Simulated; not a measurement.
# Si on Ti(0001): change of the work function, part 2 of 4

Aim: the work function of Ti(0001) at several coverages of Si (fcc site), and the dipole that each adsorbate carries.

Plane-wave DFT, PBE, built-in PAW.

So far, work function, upper face (eV): step 2 (the clean slab) 4.37.

## 3. The covered slab, k-mesh 4×4×1, coverage 0.111 ML

System of this step: Si/Ti(0001). The cell holds 37 atoms: 36 Ti and 1 Si. Its edges and angles: a = 8.850 Å, b = 8.850 Å, c = 27.133 Å, α = 90.0°, β = 90.0°, γ = 60.0°. Vacuum lies along c.

The clean slab as it ended is repeated in the plane and the adsorbate is set on one face; the cell's size fixes the coverage, and the k-mesh shrinks with it to keep the sampling density about even. Adsorbate and upper layers relax, since the dipole depends on the height.

input.yaml

```yaml
crystal:
  lattice:
    - [8.8500000001, 0.0, 0.0]
    - [4.425, 7.6643248235, 0.0]
    - [0.0, 0.0, 27.132731378]
  atoms:
    - { symbol: Ti, position: [0.2222222222, 0.2222222222, 0.3317026905] }
    - { symbol: Ti, position: [0.0, 0.0, 0.4180301585] }
    - { symbol: Ti, position: [0.2222222222, 0.2222222222, 0.5068639703] }
    - { symbol: Ti, position: [0.0, 0.0, 0.5867923362] }
    - { symbol: Ti, position: [0.2222222222, 0.5555555556, 0.3317026905] }
    - { symbol: Ti, position: [0.0, 0.3333333333, 0.4180301585] }
    - { symbol: Ti, position: [0.2222222222, 0.5555555556, 0.5068639703] }
    - { symbol: Ti, position: [0.0, 0.3333333333, 0.5867923362] }
    - { symbol: Ti, position: [0.2222222222, 0.8888888889, 0.3317026905] }
    - { symbol: Ti, position: [0.0, 0.6666666667, 0.4180301585] }
    - { symbol: Ti, position: [0.2222222222, 0.8888888889, 0.5068639703] }
    - { symbol: Ti, position: [0.0, 0.6666666667, 0.5867923362] }
    - { symbol: Ti, position: [0.5555555556, 0.2222222222, 0.3317026905] }
    - { symbol: Ti, position: [0.3333333333, 0.0, 0.4180301585] }
    - { symbol: Ti, position: [0.5555555556, 0.2222222222, 0.5068639703] }
    - { symbol: Ti, position: [0.3333333333, 0.0, 0.5867923362] }
    - { symbol: Ti, position: [0.5555555556, 0.5555555556, 0.3317026905] }
    - { symbol: Ti, position: [0.3333333333, 0.3333333333, 0.4180301585] }
    - { symbol: Ti, position: [0.5555555556, 0.5555555556, 0.5068639703] }
    - { symbol: Ti, position: [0.3333333333, 0.3333333333, 0.5867923362] }
    - { symbol: Ti, position: [0.5555555556, 0.8888888889, 0.3317026905] }
    - { symbol: Ti, position: [0.3333333333, 0.6666666667, 0.4180301585] }
    - { symbol: Ti, position: [0.5555555556, 0.8888888889, 0.5068639703] }
    - { symbol: Ti, position: [0.3333333333, 0.6666666667, 0.5867923362] }
    - { symbol: Ti, position: [0.8888888889, 0.2222222222, 0.3317026905] }
    - { symbol: Ti, position: [0.6666666667, 0.0, 0.4180301585] }
    - { symbol: Ti, position: [0.8888888889, 0.2222222222, 0.5068639703] }
    - { symbol: Ti, position: [0.6666666667, 0.0, 0.5867923362] }
    - { symbol: Ti, position: [0.8888888889, 0.5555555556, 0.3317026905] }
    - { symbol: Ti, position: [0.6666666667, 0.3333333333, 0.4180301585] }
    - { symbol: Ti, position: [0.8888888889, 0.5555555556, 0.5068639703] }
    - { symbol: Ti, position: [0.6666666667, 0.3333333333, 0.5867923362] }
    - { symbol: Ti, position: [0.8888888889, 0.8888888889, 0.3317026905] }
    - { symbol: Ti, position: [0.6666666667, 0.6666666667, 0.4180301585] }
    - { symbol: Ti, position: [0.8888888889, 0.8888888889, 0.5068639703] }
    - { symbol: Ti, position: [0.6666666667, 0.6666666667, 0.5867923362] }
    - { symbol: Si, position: [0.1111111111, 0.1111111111, 0.6682973095] }
kpoints:
  mp_grid: { grid: [4, 4, 1] }
hamiltonian:
  xc: pbe
scf:
  occupations: { method: fermi_dirac, width: 0.1 }
  convergence: { dr2_threshold: 1.0e-08 }
efield:
  axis: 3
  dipole_correction: true
  ramp_position: 0.97
  ramp_width: 0.06
relax:
  f_tol: 0.02
  max_steps: 60
  constraints:
    - { sites: [0, 1, 4, 5, 8, 9, 12, 13, 16, 17, 20, 21, 24, 25, 28, 29, 32, 33] }
output:
  write_potential: true
  write_density: true
  volumetric_format: npy
```

Command:

```sh
dft run input.yaml --threads 4 --pin off --max-ram 16384MiB --backend cpu --events-out ev --progress --plain --runs-dir out
```

Numbers of over 12 decimals in the logs are rounded to 6 here.

The program printed:

```text
[...]
Crystal: 37 atoms, lattice volume = 1840.393 Å³
Basis set: ecut = 420 eV, 35917 PW (Γ), exchange–correlation on 120×120×384 points (8 copies of the dense FFT grid, shifted against one another)
Bands: 262, of which v1, the nominal top of the filled ones, is band 218 counted from 1 (217 counted from 0)
Symmetry: 6 space group operations
[...]
k-points: 4 of 16 (time reversal used)
[...]
SCF iter   1: F=—  HF=-90607.648666 eV  |F-HF|=—  |Δ(HF+E_count)|=         —  Δρ=6.60e-3  dr2=9.80e0  ethr=1.77e-3  p=-0.142 e·Å  D=-1.39e-2 V/Å  ΔV_dip=0.38 eV  dr2_dipole=3.39e0  V_vac-E_F(+/−)=4.49/4.11 eV  ⟨swp⟩=10.2  Hψ=5187  notcnv=0
[...]
SCF iter  11: F=-90607.569931 eV  HF=-90607.569931 eV  |F-HF|=2.21e-9  |Δ(HF+E_count)|=   1.01e-8  Δρ=2.46e-7  dr2=3.05e-9  ethr=2.29e-12  p=-0.113 e·Å  D=-1.11e-2 V/Å  ΔV_dip=0.30 eV  dr2_dipole=4.72e-10  V_vac-E_F(+/−)=4.72/4.42 eV  ⟨swp⟩=11.0  Hψ=6196  notcnv=0
SCF 1 converged in 11 iterations: F = -90607.569931 eV  dr2 = 3.05e-9
[...]
relax step   1: F+E_penalty+E_count = -90607.56993108 eV  Δ(F+E_penalty+E_count) = +0.000e0 eV  max|allowed force component| = 1.790e0 eV/Å  Δτ_max = 0.0000 Å  (11 SCF iters, accepted)
[...]
SCF iter  10: F=-90607.929592 eV  HF=-90607.929592 eV  |F-HF|=1.21e-8  |Δ(HF+E_count)|=   6.08e-8  Δρ=3.98e-7  dr2=6.93e-9  ethr=2.29e-12  p=-0.086 e·Å  D=-8.49e-3 V/Å  ΔV_dip=0.23 eV  dr2_dipole=3.52e-10  V_vac-E_F(+/−)=4.64/4.41 eV  ⟨swp⟩=16.8  Hψ=10092  notcnv=0
SCF 2 converged in 10 iterations: F = -90607.929592 eV  dr2 = 6.93e-9
[...]
relax step   2: F+E_penalty+E_count = -90607.92959218 eV  Δ(F+E_penalty+E_count) = -3.597e-1 eV  max|allowed force component| = 7.464e-1 eV/Å  Δτ_max = 0.1947 Å  (10 SCF iters, accepted)
[...]
SCF iter   1: F=—  HF=-90608.049208 eV  |F-HF|=—  |Δ(HF+E_count)|=         —  Δρ=3.17e-3  dr2=1.13e0  ethr=1.91e-4  p=-0.086 e·Å  D=-8.49e-3 V/Å  ΔV_dip=0.23 eV  dr2_dipole=2.41e-1  V_vac-E_F(+/−)=4.65/4.42 eV  ⟨swp⟩=2.0  Hψ=3129  notcnv=0
[...]
eigensolver tolerance schedule calibrated: the retry pair's looser diagonalisation under-reported the residual by θ = 0.26 (0.22/decade); ethr = c·dr2/N_el runs at the constant in force after the calibration composes with the one it found (an armed cap, an earlier calibration), c = 2.1e-2
[...]
SCF iter   2: F=—  HF=-90608.015247 eV  |F-HF|=—  |Δ(HF+E_count)|=   3.40e-2  Δρ=1.32e-3  dr2=5.60e-2  ethr=5.45e-5  p=-0.062 e·Å  D=-6.05e-3 V/Å  ΔV_dip=0.16 eV  dr2_dipole=1.18e-3  V_vac-E_F(+/−)=4.58/4.41 eV  ⟨swp⟩=3.0  Hψ=1736  notcnv=0
[...]
SCF iter  10: F=-90608.010300 eV  HF=-90608.010299 eV  |F-HF|=3.68e-9  |Δ(HF+E_count)|=   3.65e-8  Δρ=2.46e-7  dr2=2.48e-9  ethr=1.00e-12  p=-0.062 e·Å  D=-6.14e-3 V/Å  ΔV_dip=0.17 eV  dr2_dipole=7.68e-11  V_vac-E_F(+/−)=4.58/4.41 eV  ⟨swp⟩=17.8  Hψ=9655  notcnv=0
SCF 3 converged in 10 iterations: F = -90608.010300 eV  dr2 = 2.48e-9
relax step   3: F+E_penalty+E_count = -90608.01029950 eV  Δ(F+E_penalty+E_count) = -8.071e-2 eV  max|allowed force component| = 2.157e-1 eV/Å  Δτ_max = 0.1956 Å  (10 SCF iters, accepted)
[...]
relax step   4: F+E_penalty+E_count = -90608.02588647 eV  Δ(F+E_penalty+E_count) = -1.559e-2 eV  max|allowed force component| = 3.186e-2 eV/Å  Δτ_max = 0.0390 Å  (10 SCF iters, accepted)
[...]
relax step   5: F+E_penalty+E_count = -90608.02680147 eV  Δ(F+E_penalty+E_count) = -9.150e-4 eV  max|allowed force component| = 2.337e-2 eV/Å  Δτ_max = 0.0238 Å  (9 SCF iters, accepted)
SCF iter   1: F=—  HF=-90608.028332 eV  |F-HF|=—  |Δ(HF+E_count)|=         —  Δρ=8.23e-4  dr2=1.26e-1  ethr=2.09e-4  p=-0.053 e·Å  D=-5.26e-3 V/Å  ΔV_dip=0.14 eV  dr2_dipole=1.50e-2  V_vac-E_F(+/−)=4.56/4.41 eV  ⟨swp⟩=2.0  Hψ=1308  notcnv=0
[...]
SCF iter   8: F=-90608.027765 eV  HF=-90608.027765 eV  |F-HF|=1.70e-8  |Δ(HF+E_count)|=   3.23e-8  Δρ=3.88e-7  dr2=5.55e-9  ethr=2.29e-12  p=-0.055 e·Å  D=-5.38e-3 V/Å  ΔV_dip=0.15 eV  dr2_dipole=3.57e-12  V_vac-E_F(+/−)=4.56/4.41 eV  ⟨swp⟩=13.8  Hψ=8196  notcnv=0
SCF 6 converged in 8 iterations: F = -90608.027765 eV  dr2 = 5.55e-9
relax step   6: F+E_penalty+E_count = -90608.02776503 eV  Δ(F+E_penalty+E_count) = -9.636e-4 eV  max|allowed force component| = 7.911e-3 eV/Å  Δτ_max = 0.0094 Å  (8 SCF iters, accepted)
NSCF: frozen V_eff on 4 k-points
[...]
SCF converged after 8 iterations
Free energy (F): -90608.027765 eV
[...]
Internal energy: -90605.789126 eV  (E = F + TS)
E sigma→0 (E₀):  -90606.908446 eV
Entropy (-TS):   -2.238639 eV (-60.504 meV/atom)
Fermi energy:    1.816903 eV
Dipole field:    D = -0.005380 V/Å  (p = -0.054722 e·Å, saw-weighted, corrected)
Work function:   Φ+ = 4.5584 eV   Φ− = 4.4124 eV
[...]
--- Forces (eV/Å), atoms counted from 1 ---
  atom   1  Ti    -0.01134920    -0.00655246     0.56940571
  atom   2  Ti     0.01251438     0.00722518    -0.63908815
  atom   3  Ti    -0.00463208    -0.00267433     0.00660666
  atom   4  Ti     0.00510313     0.00294629    -0.00791137
  atom   5  Ti    -0.01341685     0.00774622     0.62627709
  atom   6  Ti     0.00000000    -0.01445036    -0.63908815
  atom   7  Ti    -0.00237310     0.00137011    -0.00192023
  atom   8  Ti     0.00000000    -0.00589259    -0.00791137
  atom   9  Ti    -0.00000000     0.01310492     0.56940571
  atom  10  Ti     0.08106509    -0.04680295    -0.59072814
  atom  11  Ti    -0.00000000     0.00534866     0.00660666
  atom  12  Ti     0.00441373    -0.00254827    -0.00013897
  atom  13  Ti     0.00000000    -0.01549245     0.62627709
  atom  14  Ti    -0.01251438     0.00722518    -0.63908815
  atom  15  Ti     0.00000000    -0.00274022    -0.00192023
  atom  16  Ti    -0.00510313     0.00294629    -0.00791137
  atom  17  Ti     0.01341685     0.00774622     0.62627709
  atom  18  Ti     0.04275930     0.02468709    -0.52971032
  atom  19  Ti     0.00237310     0.00137011    -0.00192023
  atom  20  Ti     0.00043978     0.00025391     0.00215197
  atom  21  Ti    -0.00786520     0.00454098     0.56746941
  atom  22  Ti     0.00000000    -0.04937419    -0.52971032
  atom  23  Ti    -0.00301963     0.00174338    -0.00125007
  atom  24  Ti     0.00000000    -0.00050782     0.00215197
  atom  25  Ti     0.01134920    -0.00655246     0.56940571
  atom  26  Ti    -0.00000000     0.09360590    -0.59072814
  atom  27  Ti     0.00463208    -0.00267433     0.00660666
  atom  28  Ti    -0.00000000     0.00509653    -0.00013897
  atom  29  Ti     0.00000000    -0.00908195     0.56746941
  atom  30  Ti    -0.04275930     0.02468709    -0.52971032
  atom  31  Ti     0.00000000    -0.00348676    -0.00125007
  atom  32  Ti    -0.00043978     0.00025391     0.00215197
  atom  33  Ti     0.00786520     0.00454098     0.56746941
  atom  34  Ti    -0.08106509    -0.04680295    -0.59072814
  atom  35  Ti     0.00301963     0.00174338    -0.00125007
  atom  36  Ti    -0.00441373    -0.00254827    -0.00013897
  atom  37  Si     0.00000000     0.00000000    -0.00350593
  max |Σ_I F_I| component: 1.52e-5 eV/Å
--- Band table (eV) ---
  k-point 0: bands = [... 214 lower, 1.7910, 1.7910, 1.8479, 1.8590, 1.8590, 1.8951, 1.8951, 1.9074, ... 40 higher]
  k-point 1: bands = [... 214 lower, 1.7219, 1.7605, 1.7765, 1.7894, 1.8527, 1.8653, 1.8702, 1.8957, ... 40 higher]
  k-point 2: bands = [... 214 lower, 1.7424, 1.7926, 1.7953, 1.8244, 1.8280, 1.8396, 1.8908, 1.9567, ... 40 higher]
  k-point 3: bands = [... 214 lower, 1.7074, 1.7458, 1.7933, 1.8259, 1.8317, 1.8679, 1.8939, 1.9243, ... 40 higher]
--- Relaxed structure (6 steps of the walk, 6 accepted, 0 SCFs on fresh bases) ---
  F+E_penalty+E_count = -90608.02776503 eV   max|allowed force component| = 7.911e-3 eV/Å
  atoms:
    - { symbol: Ti, position: [0.222222, 0.222222, 0.3317026905] }
    - { symbol: Ti, position: [1.1111101403313757e-11, 1.1111101403313758e-11, 0.418030] }
    - { symbol: Ti, position: [0.224158, 0.224158, 0.505124] }
    - { symbol: Ti, position: [-0.000917572, -0.000917572, 0.584460] }
    - { symbol: Ti, position: [0.222222, 0.555556, 0.3317026905] }
    - { symbol: Ti, position: [1.1111112030448567e-11, 0.333333, 0.418030] }
    - { symbol: Ti, position: [0.221970, 0.555681, 0.509295] }
    - { symbol: Ti, position: [-0.000917572, 0.335168, 0.584460] }
    - { symbol: Ti, position: [0.222222, 0.888889, 0.3317026905] }
    - { symbol: Ti, position: [-2.2222279572048365e-11, 0.666667, 0.418030] }
    - { symbol: Ti, position: [0.224158, 0.885018, 0.505124] }
    - { symbol: Ti, position: [-0.00551863, 0.669426, 0.587696] }
    - { symbol: Ti, position: [0.555556, 0.222222, 0.3317026905] }
    - { symbol: Ti, position: [0.333333, 1.1111101403313755e-11, 0.418030] }
    - { symbol: Ti, position: [0.555681, 0.221970, 0.509295] }
    - { symbol: Ti, position: [0.335168, -0.000917572, 0.584460] }
    - { symbol: Ti, position: [0.555556, 0.555556, 0.3317026905] }
    - { symbol: Ti, position: [0.333333, 0.333333, 0.418030] }
    - { symbol: Ti, position: [0.555681, 0.555681, 0.509295] }
    - { symbol: Ti, position: [0.329315, 0.329315, 0.590090] }
    - { symbol: Ti, position: [0.555556, 0.888889, 0.3317026905] }
    - { symbol: Ti, position: [0.333333, 0.666667, 0.418030] }
    - { symbol: Ti, position: [0.560189, 0.886572, 0.504938] }
    - { symbol: Ti, position: [0.329315, 0.674703, 0.590090] }
    - { symbol: Ti, position: [0.888889, 0.222222, 0.3317026905] }
    - { symbol: Ti, position: [0.666667, -2.222223468803194e-11, 0.418030] }
    - { symbol: Ti, position: [0.885018, 0.224158, 0.505124] }
    - { symbol: Ti, position: [0.669426, -0.00551863, 0.587696] }
    - { symbol: Ti, position: [0.888889, 0.555556, 0.3317026905] }
    - { symbol: Ti, position: [0.666667, 0.333333, 0.418030] }
    - { symbol: Ti, position: [0.886572, 0.560189, 0.504938] }
    - { symbol: Ti, position: [0.674703, 0.329315, 0.590090] }
    - { symbol: Ti, position: [0.888889, 0.888889, 0.3317026905] }
    - { symbol: Ti, position: [0.666667, 0.666667, 0.418030] }
    - { symbol: Ti, position: [0.886572, 0.886572, 0.504938] }
    - { symbol: Ti, position: [0.669426, 0.669426, 0.587696] }
    - { symbol: Si, position: [0.111111, 0.111111, 0.652436] }
```

Wall time 11 min (4 threads of Arm Neoverse V2, shared host); peak memory 7.8 GiB.

The steps of the relaxation:

| step | energy less that of the first step (eV) | largest force component (eV/Å) |
| --- | --- | --- |
| 1 | 0.0000 | 1.7901 |
| 2 | -0.3597 | 0.7464 |
| 3 | -0.4404 | 0.2157 |
| 4 | -0.4560 | 0.0319 |
| 5 | -0.4569 | 0.0234 |
| 6 | -0.4578 | 0.0079 |

Forces are held to the 6 operations that the run works with; a distortion that breaks them can't arise in this run.

The atoms that moved most (Å):

| atom | dx | dy | dz | length |
| --- | --- | --- | --- | --- |
| Si37 | 0.000 | 0.000 | -0.430 | 0.430 |
| Ti20 | -0.053 | -0.031 | 0.089 | 0.109 |
| Ti32 | 0.053 | -0.031 | 0.089 | 0.109 |
| Ti24 | 0.000 | 0.062 | 0.089 | 0.109 |
| Ti19 | 0.002 | 0.001 | 0.066 | 0.066 |
| Ti7 | -0.002 | 0.001 | 0.066 | 0.066 |
| Ti15 | 0.000 | -0.002 | 0.066 | 0.066 |
| Ti4 | -0.012 | -0.007 | -0.063 | 0.065 |

The relaxed structure:

```xyz
37
Lattice="8.8500 0.0000 0.0000 4.4250 7.6643 0.0000 0.0000 0.0000 27.1327" Properties=species:S:1:pos:R:3
Ti    2.9500    1.7032    9.0000
Ti    0.0000    0.0000   11.3423
Ti    2.9757    1.7180   13.7054
Ti   -0.0122   -0.0070   15.8580
Ti    4.4250    4.2580    9.0000
Ti    1.4750    2.5548   11.3423
Ti    4.4233    4.2589   13.8186
Ti    1.4750    2.5688   15.8580
Ti    5.9000    6.8127    9.0000
Ti    2.9500    5.1095   11.3423
Ti    5.9000    6.7831   13.7054
Ti    2.9134    5.1307   15.9458
Ti    5.9000    1.7032    9.0000
Ti    2.9500    0.0000   11.3423
Ti    5.9000    1.7013   13.8186
Ti    2.9622   -0.0070   15.8580
Ti    7.3750    4.2580    9.0000
Ti    4.4250    2.5548   11.3423
Ti    7.3767    4.2589   13.8186
Ti    4.3717    2.5240   16.0107
Ti    8.8500    6.8127    9.0000
Ti    5.9000    5.1095   11.3423
Ti    8.8808    6.7950   13.7004
Ti    5.9000    5.1711   16.0107
Ti    8.8500    1.7032    9.0000
Ti    5.9000    0.0000   11.3423
Ti    8.8243    1.7180   13.7054
Ti    5.9000   -0.0423   15.9458
Ti   10.3250    4.2580    9.0000
Ti    7.3750    2.5548   11.3423
Ti   10.3250    4.2935   13.7004
Ti    7.4283    2.5240   16.0107
Ti   11.8000    6.8127    9.0000
Ti    8.8500    5.1095   11.3423
Ti   11.7692    6.7950   13.7004
Ti    8.8866    5.1307   15.9458
Si    1.4750    0.8516   17.7024
```

This step gave:

```
energy at zero smearing        : -90606.9084 eV
work function, upper face      : 4.558 eV
work function, lower face      : 4.412 eV
dipole along the normal        : -0.05472 e·Å
step between the vacuum levels : 0.1460 eV
```

Running mean over 2.342 Å of the planar mean; the ramp of the sawtooth is left out. The electron's electrostatic potential energy less the Fermi level by z:

| z (Å) | electron's electrostatic potential energy less the Fermi level (eV) |
| --- | --- |
| 4 | 4.41 |
| 5 | 4.39 |
| 6 | 4.23 |
| 7 | 2.88 |
| 8 | -3.13 |
| 9 | -6.74 |
| 10 | -6.59 |
| 11 | -6.58 |
| 12 | -6.43 |
| 13 | -6.36 |
| 14 | -6.88 |
| 15 | -7.48 |
| 16 | -6.85 |
| 17 | -3.46 |
| 18 | 2.09 |
| 19 | 3.87 |
| 20 | 4.49 |
| 21 | 4.55 |
| 22 | 4.56 |
| 23 | 4.56 |
| 24 | 4.56 |

The relaxation took 6 steps and lowered the energy by 0.46 eV; the largest force on the free atoms ends at 0.0079 eV/Å.

The covered face has 4.56 eV, +0.19 eV against the clean one; the bare back face has moved by -0.01 eV, a measure of how thin the slab is.

(Continued in part 3 of 4.)

[Logs are printed without paths, hosts, clocks, repeated set-up lines and the standing remarks that a program may print on its own settings, such as how far it seeks lower states.]

[Hosts, paths, dates, database ids (printed as entryN), source tags and the programs' standing remarks are cut or masked in the printed files.]

[Maps of the electrostatic potential energy from the program leave out the sawtooth potential of an applied field or a dipole correction, so their vacuum need not be flat; planar profiles and work functions include it.]
